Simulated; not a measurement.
# A low-energy model for CsTiF3 (cubic perovskite) (Pm-3m): bands, U and J

How strongly is the local Coulomb interaction screened in CsTiF3 (cubic perovskite) (Pm-3m)?

Method: non-magnetic LDA, then constrained RPA, plane waves, PAW.

The structure was built from a prototype and need not be the compound's stable phase.

### Step 1. Starting point

The structure is cubic, space group Pm-3m (No. 221). Conventional cell: a = 4.156 Å, b = 4.156 Å, c = 4.156 Å, α = 90.00°, β = 90.00°, γ = 90.00°. Cs has 12 F at 2.94 Å nearest. Nearest to Ti lie 6 F at 2.08 Å. F has 2 Ti at 2.08 Å and 4 Cs at 2.94 Å nearest. Farther neighbours and most contacts between anions are not listed.

The structure was relaxed with LDA. The structure type comes from a generator and need not be one that this composition takes. The structure was generated from a model, not taken from a measurement. The runs that relaxed it are not among those shown. The program's search for lower electronic states was switched off, so nothing shows that the state found is the lowest. Spin-orbit coupling is left out unless a step names it. The default PAW set here is soft_2. Its files were made with PBE.

### Step 2. LDA bands and orbital weights

This step: DFT, LDA, plane waves, PAW.

input.yaml

```yaml
crystal:
  lattice:
    - [0.0, -4.15625503, 0.0]
    - [0.0, 0.0, 4.15625503]
    - [-4.15625503, 0.0, 0.0]
  atoms:
    - { symbol: Cs, position: [0.0, 0.0, 0.0] }
    - { symbol: Ti, position: [0.5, 0.5, 0.5] }
    - { symbol: F, position: [0.5, 0.5, 0.0] }
    - { symbol: F, position: [0.5, 0.0, 0.5] }
    - { symbol: F, position: [0.0, 0.5, 0.5] }
kpoints:
  mp_grid: { grid: [6, 6, 6] }
  band_path:
    path:
      - [[0.0, 0.0, 0.0], [0.0, 0.5, 0.0], [0.5, 0.5, 0.0], [0.0, 0.0, 0.0], [0.5, 0.5, 0.5], [0.0, 0.5, 0.0]]
      - [[0.5, 0.5, 0.5], [0.5, 0.5, 0.0]]
    npoints: 10
hamiltonian:
  xc: lda
scf:
  occupations: { method: gaussian, width: 0.08 }
  n_extra_bands: 19
  max_iter: 150
  lower_state_search: "off"
output:
  eigenvalues: true
  forces: true
  stress: true
  fatbands: true
  write_density: true
  write_potential: true
  elf: true
  volumetric_format: npy
```

Command:

```bash
> dft run input.yaml --threads 4 --pin off --max-ram 9216MiB --backend cpu --events-out ev --progress --plain --runs-dir out
```

Numbers of over 12 decimals in the logs are rounded to 6 here.

The log of the run:

```text
scf.n_extra_bands = 19 over 21 filled bands (N_el = 42.0): the run solves 40 bands
Engine: dft, aarch64-unknown-linux-gnu
Pseudopotentials: kind: paw
Pseudopotential: Cs, paw, valence charge 9, recommended cutoff 420 eV (normal), Cs.paw
Pseudopotential: Ti, paw, valence charge 12, recommended cutoff 420 eV (normal), Ti.paw
Pseudopotential: F, paw, valence charge 7, recommended cutoff 420 eV (normal), F.paw
Functional definition: SPW92
  exchange = slater_x
  correlation = pw_c
Crystal: 5 atoms, lattice volume = 71.797 Å³
Basis set: ecut = 420 eV, 1365 PW (Γ)
Bands: 40, of which v1, the nominal top of the filled ones, is band 21 counted from 1 (20 counted from 0)
Symmetry: 48 space group operations
Space group: Pm-3m (ITA 221), of the structure as read, at distance tolerance 4.2e-5 Å
k-points: 20 of 216
Non-local potential: Cs, projectors of the file, l = 0: 3, l = 1: 2, l = 2: 2, l = 3: 2
Non-local potential: Ti, projectors of the file, l = 0: 3, l = 1: 2, l = 2: 3, l = 3: 1
Non-local potential: F, projectors of the file, l = 0: 2, l = 1: 2, l = 2: 1
PAW form: soft (Blöchl's): semilocal exchange-correlation on the pseudo side does not see the compensation charge
PAW frozen core: Cs, regenerated for the run's functional, and the local potential with it (the file was generated under x = pbe(κ = 0.804, μ = 0.219515), c = pbe(β = 0.066725))
PAW frozen core: Ti, regenerated for the run's functional, and the local potential with it (the file was generated under x = pbe(κ = 0.804, μ = 0.219515), c = pbe(β = 0.066725))
PAW frozen core: F, regenerated for the run's functional, and the local potential with it (the file was generated under x = pbe(κ = 0.804, μ = 0.219515), c = pbe(β = 0.066725))
PAW one-centre angular grid: Cs, 194 points (default); XC on 64 Gauss nodes
PAW one-centre angular grid: Ti, 590 points (default); XC on 64 Gauss nodes
PAW one-centre angular grid: F, 110 points (default); XC on 64 Gauss nodes
Initial density: superposition of atomic densities (neutral atoms: chi_scale 0, normalization atom), corrected by the library's trained network
Initial wavefunctions: pseudopotential atomic-orbital guess
Functional: x = slater, c = lda
SCF iter   1: F=—  HF=-10341.902424 eV  |F-HF|=—  |Δ(HF+E_count)|=         —  Δρ=2.02e-2  dr2=2.05e-1  ethr=1.77e-3  ⟨swp⟩=5.8  Hψ=3920  notcnv=0  defer=99
preconditioner: auto → Kerker (q_TF=auto, 2.495 Å⁻¹)  [metal: Δε(μ)=0.074 eV  Ē_g=14.786 eV  σ=0.080 eV  W_gap=0.41  n_scr=18 (ndim 8)  ℏωp=22.3 eV  f_vac=0.003  D(μ)=5.87/eV (n_scr^D=80)]
SCF iter   2: F=—  HF=-10341.844942 eV  |F-HF|=—  |Δ(HF+E_count)|=   5.75e-2  Δρ=4.93e-3  dr2=1.18e-2  ethr=4.89e-4  ⟨swp⟩=2.0  Hψ=1292  notcnv=0  defer=206
SCF iter   3: F=—  HF=-10341.842526 eV  |F-HF|=—  |Δ(HF+E_count)|=   2.42e-3  Δρ=2.37e-3  dr2=3.29e-3  ethr=2.80e-5  ⟨swp⟩=2.0  Hψ=688  notcnv=0  defer=206
SCF iter   4: F=—  HF=-10341.841661 eV  |F-HF|=—  |Δ(HF+E_count)|=   8.65e-4  Δρ=5.55e-4  dr2=2.91e-4  ethr=7.82e-6  ⟨swp⟩=1.8  Hψ=632  notcnv=0  defer=206
SCF iter   5: F=—  HF=-10341.841616 eV  |F-HF|=—  |Δ(HF+E_count)|=   4.55e-5  Δρ=2.02e-4  dr2=4.31e-5  ethr=6.94e-7  ⟨swp⟩=2.1  Hψ=789  notcnv=0  defer=206
SCF iter   6: F=—  HF=-10341.841602 eV  |F-HF|=—  |Δ(HF+E_count)|=   1.39e-5  Δρ=5.31e-5  dr2=4.38e-6  ethr=1.03e-7  ⟨swp⟩=2.6  Hψ=998  notcnv=0  defer=206
SCF iter   7: F=—  HF=-10341.841601 eV  |F-HF|=—  |Δ(HF+E_count)|=   1.30e-6  Δρ=1.27e-5  dr2=1.03e-7  ethr=1.04e-8  ⟨swp⟩=2.5  Hψ=804  notcnv=0  defer=206
SCF iter   8: F=-10341.841601 eV  HF=-10341.841601 eV  |F-HF|=3.62e-9  |Δ(HF+E_count)|=   1.23e-8  Δρ=2.62e-6  dr2=6.42e-9  ethr=2.38e-10  ⟨swp⟩=13.3  Hψ=5403  notcnv=0
SCF 1 converged in 8 iterations: F = -10341.841601 eV  dr2 = 6.42e-9
  greatest PAW one-centre occupation: 0.999 electrons in one spin orbital (limit 2), on the Ti atom at site 1 (counted from 0), in its partial waves of l = 0
NSCF: frozen V_eff on 62 k-points
SCF converged after 8 iterations
Free energy (F): -10341.841601 eV
Harris-Foulkes:  -10341.841601 eV  (|F-HF|=3.62e-9)
Internal energy: -10341.822331 eV  (E = F + TS)
E sigma→0 (E₀):  -10341.831966 eV
Entropy (-TS):   -0.019269 eV (-3.854 meV/atom)
Fermi energy:    11.998265 eV
--- Per-component energies (eV) ---
  E_band       = -241.620991
  E_kinetic    = 1036.532767
  E_local      = -2984.198435  (includes V_loc(G=0)·N_el)
  E_nonlocal   = 275.975122
  E_hartree    = 1190.996703
  E_xc         = -505.693019
  E_vxc        = -554.098596  (∫ρ·V_xc dr)
  E_paw        = -6466.063346  (= ΣΔE_a)
  E_vpaw       = -397.830662  (= ΣTr[D̂ρ^β])
  E_aug_tail   = 0.006062  (compensation charges beyond the density's cutoff)
  E_ewald      = -2890.314447
  E_core_change = 0.936262  (= ΣΔE_core)
  E_smearing   = -0.019269  (= −TS)
  E_closure    = -0.000000  (closes the sum)
  Σ components = -10341.841601   (vs F -10341.841601, Δ=0.00e0)
--- Forces (eV/Å), atoms counted from 1 ---
  atom   1  Cs     0.00000000     0.00000000    -0.00000000
  atom   2  Ti    -0.00000000    -0.00000000    -0.00000000
  atom   3  F     -0.00000000     0.00000000     0.00000000
  atom   4  F     -0.00000000     0.00000000     0.00000000
  atom   5  F     -0.00000000     0.00000000    -0.00000000
  max |Σ_I F_I| component: 9.73e-29 eV/Å
--- Stress (GPa, compression-positive) ---
        0.003083       0.000000      -0.000000
        0.000000       0.003083       0.000000
        0.000000       0.000000       0.003083
  P = ⅓ Tr σ = 0.0031 GPa (0.031 kbar)
--- Band table (eV; the first three rows and the last of 20) ---
  k-point 0: bands = [... 17 lower, 4.8303, 4.8303, 4.8303, 11.2801, 11.2801, 11.2801, 12.6761, 12.6761, ... 15 higher]
  k-point 1: bands = [... 17 lower, 4.4803, 4.7165, 4.7165, 11.3178, 11.5125, 11.5125, 12.7691, 13.0565, ... 15 higher]
  k-point 2: bands = [... 17 lower, 3.8688, 4.4553, 4.4553, 11.3960, 11.9912, 11.9912, 12.8981, 13.6575, ... 15 higher]
  k-point 19: bands = [... 17 lower, 4.6568, 4.6568, 4.6568, 12.8048, 12.8048, 12.8048, 14.3237, 14.3237, ... 15 higher]
```

Wall time 2.6 s (4 threads of Arm Neoverse V2, shared host); peak memory 0.4 GiB; 9.7 s of CPU time.

This step gave:

```yaml
pressure: 0.003083 GPa
```

Electronic bands along the path, in eV, zero at the Fermi level:

| point | band 18 | band 19 | band 20 | band 21 | band 22 | band 23 | band 24 | band 25 |
| --- | --- | --- | --- | --- | --- | --- | --- | --- |
| Γ | -7.17 | -7.17 | -7.17 | -0.72 | -0.72 | -0.72 | 0.68 | 0.68 |
| halfway | -7.85 | -7.40 | -7.40 | -0.64 | -0.25 | -0.25 | 0.84 | 1.39 |
| X | -8.02 | -7.73 | -7.73 | -0.56 | 0.24 | 0.24 | 0.94 | 1.89 |
| halfway | -7.94 | -7.74 | -7.42 | -0.22 | 0.18 | 0.49 | 1.16 | 2.40 |
| M | -7.57 | -7.33 | -7.33 | 0.13 | 0.13 | 0.75 | 1.09 | 3.08 |
| halfway | -7.97 | -7.69 | -7.22 | -0.28 | -0.19 | 0.08 | 1.12 | 1.90 |
| Γ | -7.17 | -7.17 | -7.17 | -0.72 | -0.72 | -0.72 | 0.68 | 0.68 |
| halfway | -7.85 | -7.36 | -7.36 | 0.06 | 0.06 | 0.11 | 1.90 | 1.90 |
| R | -7.34 | -7.34 | -7.34 | 0.81 | 0.81 | 0.81 | 2.33 | 2.33 |
| halfway | -7.79 | -7.59 | -7.56 | 0.06 | 0.39 | 0.52 | 1.86 | 2.47 |
| X | -8.02 | -7.73 | -7.73 | -0.56 | 0.24 | 0.24 | 0.94 | 1.89 |
| jump to R | -7.34 | -7.34 | -7.34 | 0.81 | 0.81 | 0.81 | 2.33 | 2.33 |
| halfway | -7.56 | -7.38 | -7.38 | 0.40 | 0.40 | 0.78 | 1.83 | 3.03 |
| M | -7.57 | -7.33 | -7.33 | 0.13 | 0.13 | 0.75 | 1.09 | 3.08 |

Of the projections kept (Ti 3d, F 2p), the largest for each band there; the rest of the weight can lie on other orbitals:

| point | band 18 | band 19 | band 20 | band 21 | band 22 | band 23 | band 24 | band 25 |
| --- | --- | --- | --- | --- | --- | --- | --- | --- |
| Γ | F 2p 0.77 | F 2p 0.77 | F 2p 0.77 | Ti 3d 0.96 | Ti 3d 0.96 | Ti 3d 0.96 | Ti 3d 0.80 | Ti 3d 0.80 |
| X | F 2p 0.99 | F 2p 0.72 | F 2p 0.72 | Ti 3d 0.98 | Ti 3d 0.93 | Ti 3d 0.93 | Ti 3d 0.92 | Ti 3d 0.78 |
| M | F 2p 1.00 | F 2p 0.78 | F 2p 0.78 | Ti 3d 0.91 | Ti 3d 0.91 | Ti 3d 0.87 | Ti 3d 0.76 | Ti 3d 0.81 |
| Γ | F 2p 0.77 | F 2p 0.77 | F 2p 0.77 | Ti 3d 0.96 | Ti 3d 0.96 | Ti 3d 0.96 | Ti 3d 0.80 | Ti 3d 0.80 |
| R | F 2p 0.57 | F 2p 0.57 | F 2p 0.57 | Ti 3d 0.89 | Ti 3d 0.89 | Ti 3d 0.89 | - | - |
| X | F 2p 0.99 | F 2p 0.72 | F 2p 0.72 | Ti 3d 0.98 | Ti 3d 0.93 | Ti 3d 0.93 | Ti 3d 0.92 | Ti 3d 0.78 |

ELF in the ac plane at fractional y = 0.500, with atoms of Ti and F within 0.2 Å of it. It is the smooth field of the valence electrons, not physical close to the nuclei.

Values, 14 rows by 14 columns, each cell a mean:
```
0.01 0.01 0.03 0.18 0.62 0.79 0.73 0.66 0.78 0.77 0.45 0.12 0.02 0.01
0.02 0.02 0.02 0.10 0.44 0.70 0.80 0.79 0.78 0.65 0.28 0.07 0.02 0.02
0.14 0.10 0.05 0.04 0.13 0.26 0.39 0.42 0.35 0.22 0.08 0.04 0.07 0.12
0.50 0.42 0.18 0.07 0.07 0.09 0.11 0.11 0.10 0.08 0.06 0.08 0.28 0.45
0.79 0.76 0.50 0.16 0.14 0.39 0.50 0.47 0.49 0.32 0.08 0.22 0.65 0.77
0.74 0.79 0.67 0.22 0.20 0.57 0.54 0.42 0.62 0.49 0.10 0.35 0.78 0.78
0.52 0.71 0.73 0.27 0.21 0.53 0.24 0.06 0.42 0.47 0.11 0.42 0.79 0.66
0.65 0.76 0.71 0.25 0.21 0.57 0.41 0.24 0.54 0.50 0.11 0.39 0.80 0.73
0.80 0.78 0.56 0.17 0.16 0.47 0.57 0.53 0.57 0.39 0.09 0.26 0.70 0.79
0.67 0.59 0.30 0.10 0.08 0.16 0.21 0.21 0.20 0.14 0.07 0.13 0.44 0.62
0.21 0.16 0.06 0.05 0.10 0.17 0.25 0.27 0.22 0.16 0.07 0.04 0.10 0.18
0.04 0.03 0.03 0.06 0.30 0.56 0.71 0.73 0.67 0.50 0.18 0.05 0.02 0.03
0.01 0.01 0.03 0.16 0.59 0.78 0.76 0.71 0.79 0.76 0.42 0.10 0.02 0.01
0.01 0.01 0.04 0.21 0.67 0.80 0.65 0.52 0.74 0.79 0.50 0.14 0.02 0.01
```
Columns run along a (4.2 Å), rows up along c (4.2 Å). Atoms in or near the plane, at fractional coordinates: Ti at (0.50, 0.50), F at (0.50, 0.00), F at (0.00, 0.50).

Valence density in the ac plane at fractional y = 0.500, with atoms of Ti and F within 0.2 Å of it. It is the smooth field of the valence electrons, not physical close to the nuclei.

Ten even steps from '_' (0 e/Å³) to '@' (12 e/Å³), each cell a mean:
```
__________..++##--..________
____________::::..__________
____________________________
____________________________
..__________..::..________..
++--______::++**==..____..--
@@++..____--##%%**::____::##
##==..____::**##++..____::++
::..______..::--::________..
____________________________
____________________________
____________....____________
__________..==++--__________
__________::##@@++..________
```
Columns run along a (4.2 Å), rows up along c (4.2 Å). Atoms in or near the plane, at fractional coordinates: Ti at (0.50, 0.50), F at (0.50, 0.00), F at (0.00, 0.50).

### Step 3. Constrained RPA: Ti t2g, bands v1 to c2, 4×4×4 mesh, medium accuracy

Constrained RPA screens the interaction with every transition except those inside the target bands, which a later many-body model would treat itself.

This step: constrained RPA on LDA, plane waves, PAW.

input.yaml, the sections that differ from step 2:

```yaml
kpoints:
  mp_grid: { grid: [6, 6, 6] }
output:
  crpa:
    kmesh: [4, 4, 4]
    target_bands: [v1, c2]
    projections: [{ species: Ti, l: d, shell: 3, orbitals: [dxz, dyz, dxy] }]
  local_orbitals:
    kmesh: [8, 8, 8]
    orbitals: [{ species: Ti, l: d, shell: 3, orbitals: [dxz, dyz, dxy] }]
    window: { bands: [v1, c2] }
    seedname: lo
# crystal, hamiltonian, scf: as in step 2
```

The log of the run:

```text
[...]
Crystal: 5 atoms, lattice volume = 71.797 Å³
Basis set: ecut = 420 eV, 1365 PW (Γ)
Bands: 40, of which v1, the nominal top of the filled ones, is band 21 counted from 1 (20 counted from 0)
[... 1 set-up line as in the run before ...]
[...]
k-points: 20 of 216
[...]
SCF iter   1: F=—  HF=-10341.902426 eV  |F-HF|=—  |Δ(HF+E_count)|=         —  Δρ=2.02e-2  dr2=2.05e-1  ethr=1.77e-3  ⟨swp⟩=5.8  Hψ=3920  notcnv=0  defer=99
[...]
SCF iter   8: F=-10341.841601 eV  HF=-10341.841601 eV  |F-HF|=3.73e-9  |Δ(HF+E_count)|=   1.21e-8  Δρ=2.63e-6  dr2=6.55e-9  ethr=2.38e-10  ⟨swp⟩=8.4  Hψ=3660  notcnv=0
SCF 1 converged in 8 iterations: F = -10341.841601 eV  dr2 = 6.55e-9
[...]
NSCF: frozen V_eff on 38 k-points
[...]
cRPA screening: q 1/64
cRPA screening: q 2/64
cRPA screening: q 8/64 (q-point 3)
cRPA screening: q 11/64 (q-point 6)
cRPA screening: q 23/64 (q-point 7)
cRPA screening: q 35/64 (q-point 11)
cRPA screening: q 38/64 (q-point 22)
cRPA screening: q 46/64 (q-point 23)
cRPA screening: q 58/64 (q-point 27)
cRPA screening: q 64/64 (q-point 43)
SCF converged after 8 iterations
Free energy (F): -10341.841601 eV
[...]
Internal energy: -10341.822331 eV  (E = F + TS)
E sigma→0 (E₀):  -10341.831966 eV
Entropy (-TS):   -0.019269 eV (-3.854 meV/atom)
Fermi energy:    11.998265 eV
[...]
--- Band table (eV; the first three rows and the last of 20) ---
  k-point 0: bands = [... 17 lower, 4.8303, 4.8303, 4.8303, 11.2801, 11.2801, 11.2801, 12.6761, 12.6761, ... 15 higher]
  k-point 1: bands = [... 17 lower, 4.4803, 4.7165, 4.7165, 11.3178, 11.5125, 11.5125, 12.7691, 13.0565, ... 15 higher]
  k-point 2: bands = [... 17 lower, 3.8688, 4.4553, 4.4553, 11.3960, 11.9912, 11.9912, 12.8981, 13.6575, ... 15 higher]
  k-point 19: bands = [... 17 lower, 4.6568, 4.6568, 4.6568, 12.8048, 12.8048, 12.8048, 14.3237, 14.3237, ... 15 higher]
--- cRPA (band scheme, projected local orbitals): target bands 21..23 (1-based), 3 Wannier function(s), 4×4×4 mesh, 46 bands' worth read of 51 solved, ecut_chi 136.0 eV, v(q+G=0) probe_charge, pair densities all_electron ---
  bands read: the sum over 46 bands ends inside a degenerate multiplet in 10 slots, whose members it reads at an even weight; the widest, k=0: bands 46 to 48 (counted from 1) at 1/3 each
  χ-basis size per q: N_G = 251..280
  window electrons = 2.0000, filled by tetrahedron_uncorrected; constrained ε̄⁻¹(q = 0, 0) head = 0.329157; min gauge Gram eig = 0.8723
  Kanamori averages over each shell's own Wannier functions (sites counted from 0, functions from 1):
    Site 1, 3D, 3 of 5 d orbitals (Wannier functions 1, 2, 3; wannier90's mr 2, 3, 5):
      screened: U = 5.7140 eV, U' = 4.8407 eV, J = 0.4279 eV
      screened, to within: U = 8.2e-3 eV, U' = 8.2e-3 eV, J = 8.6e-4 eV
      bare: V = 15.6147 eV, V' = 14.4890 eV, J = 0.5674 eV
  Hermiticity witness max|P − P†| over intra, direct and exchange elements: 3.55e-15 eV (screened), 3.17e-19 eV (bare)
  Reality witness max|Im| over intra, direct and exchange elements: 9.12e-20 eV (screened), 1.58e-19 eV (bare)
```

The job ended after 33 s (4 threads; peak memory 0.59 GiB).

Numbers from this step:

```yaml
u: 5.714 eV
u_prime_inter_orbital: 4.841 eV
j: 0.4279 eV
bare_v: 15.61 eV
bare_j: 0.5674 eV
stated_bound_on_u: 0.008115 eV
u_over_bare_v: 0.3659
electrons_in_the_window: 2.000
head_of_the_constrained_inverse_dielectric_matrix: 0.3292
least_eigenvalue_of_the_projection_s_overlap: 0.8723
target_functions: 3
bands_in_the_sums: 46
r_m_s_miss_of_the_model_bands: 4.22e-4 eV
width_of_the_target_bands: 1.525 eV
weight_of_the_projected_orbitals_in_the_window: 0.9167
```

On the Ti t2g shell, screening brings the on-site interaction from 15.6 eV down to U = 5.71 eV.

Kanamori averages over each shell's functions. Crpa shells, by row:

| site | element | shell | orbitals | U (eV) | U' (eV) | J (eV) | bare V (eV) | bare V' (eV) | bare J (eV) | bound on U (eV) |
| --- | --- | --- | --- | --- | --- | --- | --- | --- | --- | --- |
| 2 | Ti | 3D | 3 | 5.714 | 4.841 | 0.4279 | 15.61 | 14.49 | 0.5674 | 0.008115 |

Density-density elements U_iijj, eV. U matrix, by row:

| orbital | Ti2 dxz | Ti2 dyz | Ti2 dxy |
| --- | --- | --- | --- |
| Ti2 dxz | 5.714 | 4.841 | 4.841 |
| Ti2 dyz | 4.841 | 5.714 | 4.841 |
| Ti2 dxy | 4.841 | 4.841 | 5.714 |

Exchange elements U_ijji, eV. J matrix, by row:

| orbital | Ti2 dxz | Ti2 dyz | Ti2 dxy |
| --- | --- | --- | --- |
| Ti2 dxz | - | 0.428 | 0.428 |
| Ti2 dyz | 0.428 | - | 0.428 |
| Ti2 dxy | 0.428 | 0.428 | - |

Projected local orbitals of the target window. Electronic bands along the path, in eV, zero at the Fermi level; # counts the bands kept:

| point | #1 | #2 | #3 |
| --- | --- | --- | --- |
| Γ | -0.72 | -0.72 | -0.72 |
| halfway | -0.64 | -0.25 | -0.25 |
| X | -0.56 | 0.24 | 0.24 |
| halfway | -0.22 | 0.18 | 0.49 |
| M | 0.13 | 0.13 | 0.75 |
| halfway | -0.28 | -0.19 | 0.08 |
| Γ | -0.72 | -0.72 | -0.72 |
| halfway | 0.06 | 0.06 | 0.11 |
| R | 0.81 | 0.81 | 0.81 |
| halfway | 0.06 | 0.39 | 0.52 |
| X | -0.56 | 0.24 | 0.24 |
| jump to R | 0.81 | 0.81 | 0.81 |
| halfway | 0.40 | 0.40 | 0.78 |
| M | 0.13 | 0.13 | 0.75 |

The same for Kohn-Sham, solved directly:

| point | #1 | #2 | #3 |
| --- | --- | --- | --- |
| Γ | -0.72 | -0.72 | -0.72 |
| X | -0.56 | 0.24 | 0.24 |
| M | 0.13 | 0.13 | 0.75 |
| Γ | -0.72 | -0.72 | -0.72 |
| R | 0.81 | 0.81 | 0.81 |
| X | -0.56 | 0.24 | 0.24 |
| R | 0.81 | 0.81 | 0.81 |
| M | 0.13 | 0.13 | 0.75 |

The first set of electronic bands as a text plot (rows in eV):

```
    0.8 |              *                     *****        *******
    0.7 |             * *                    *    *
    0.6 |            *   *                  *    *
    0.6 |           *                       *    ***       *
    0.5 |                 *                         *       *
    0.5 |                                  *      ** *
    0.4 |          *                       *        *        *
    0.3 |         *        **                        **
    0.3 |       **                       **        *  ****
    0.2 |      *  **                                          **
    0.1 |           *****                                       *
    0.1 |             * **   *          *           *
    0.0 |     *      *    *
   -0.1 |                 ***
   -0.1 |    *      *                  *             *
   -0.2 |                  ****        *
   -0.2 |   *
   -0.3 |          *         **      **               *
   -0.4 |                      *     **
   -0.4 |         *           *                        *
   -0.5 |  *                   *    *
   -0.6 |      ***             **   *                   **
   -0.6 | * ***                 *
   -0.7 |***                     ***
         Γ      X      M          Γ            R        X|R     M
```

Onsite levels, by row:

| orbital | level less Fermi level (eV) |
| --- | --- |
| Ti2 dxz | 0.1025 |
| Ti2 dyz | 0.1025 |
| Ti2 dxy | 0.1025 |

Largest distinct elements between sites. Hoppings, by row:

| from | to | cell | distance (Å) | t (eV) |
| --- | --- | --- | --- | --- |
| Ti2 dyz | Ti2 dyz | -1 0 0 | 4.156 | -0.1729 |
| Ti2 dxz | Ti2 dxz | 0 -1 1 | 5.878 | -0.0146 |
| Ti2 dxy | Ti2 dxz | 1 -1 -1 | 7.199 | -0.0068 |
| Ti2 dxy | Ti2 dxy | 1 1 -1 | 7.199 | -0.0065 |
| Ti2 dxz | Ti2 dxz | 0 0 2 | 8.313 | 0.0064 |
| Ti2 dxz | Ti2 dxz | 1 0 -1 | 5.878 | -0.0059 |
| Ti2 dxz | Ti2 dxz | -1 0 0 | 4.156 | 0.0056 |
| Ti2 dxz | Ti2 dxz | 0 -2 1 | 9.294 | -0.0019 |
| Ti2 dyz | Ti2 dxz | -1 2 1 | 10.18 | -0.0016 |
| Ti2 dxy | Ti2 dxy | 0 -2 0 | 8.313 | -0.0011 |
| Ti2 dxy | Ti2 dxy | 2 -1 -1 | 10.18 | 0.001 |
| Ti2 dxz | Ti2 dxz | 0 -2 2 | 11.76 | -8.00e-4 |

### Step 4. What came out

```yaml
ti_t2g: U 5.71 eV, U′ 4.84 eV, J 0.43 eV, bare V 15.6 eV
method: constrained RPA on non-magnetic LDA, 4×4×4 mesh, static; search for lower states off
```

For Ti t2g, screening cuts the on-site interaction from 15.61 eV to 5.71 eV (37 %), while J goes only from 0.57 eV to 0.43 eV: the monopole is screened far more than the multipoles. U − 2J differs from U′ by +0.02 eV, so the Kanamori relation holds well. U is 3.7 times the width of the target bands. The parent state is non-magnetic and the interaction static (zero frequency); U depends on the window and the orbitals, so it belongs to this model alone. The bands cross the Fermi level under this constraint, which need not be the crystal's state: magnetic order, correlation or a lattice distortion may open a gap.

[Paths, hosts, dates, memory and timing lines, banners, echoed tables and standing remarks are left out of the program output.]

[Logs are printed without paths, hosts, clocks, repeated set-up lines and the standing remarks that a program may print on its own settings, such as how far it seeks lower states.]

[Runs of the session that timed out or met a known fault of the program may be left out.]

[Hosts, paths, dates, database ids (printed as entryN), source tags and the programs' standing remarks are cut or masked in the printed files.]
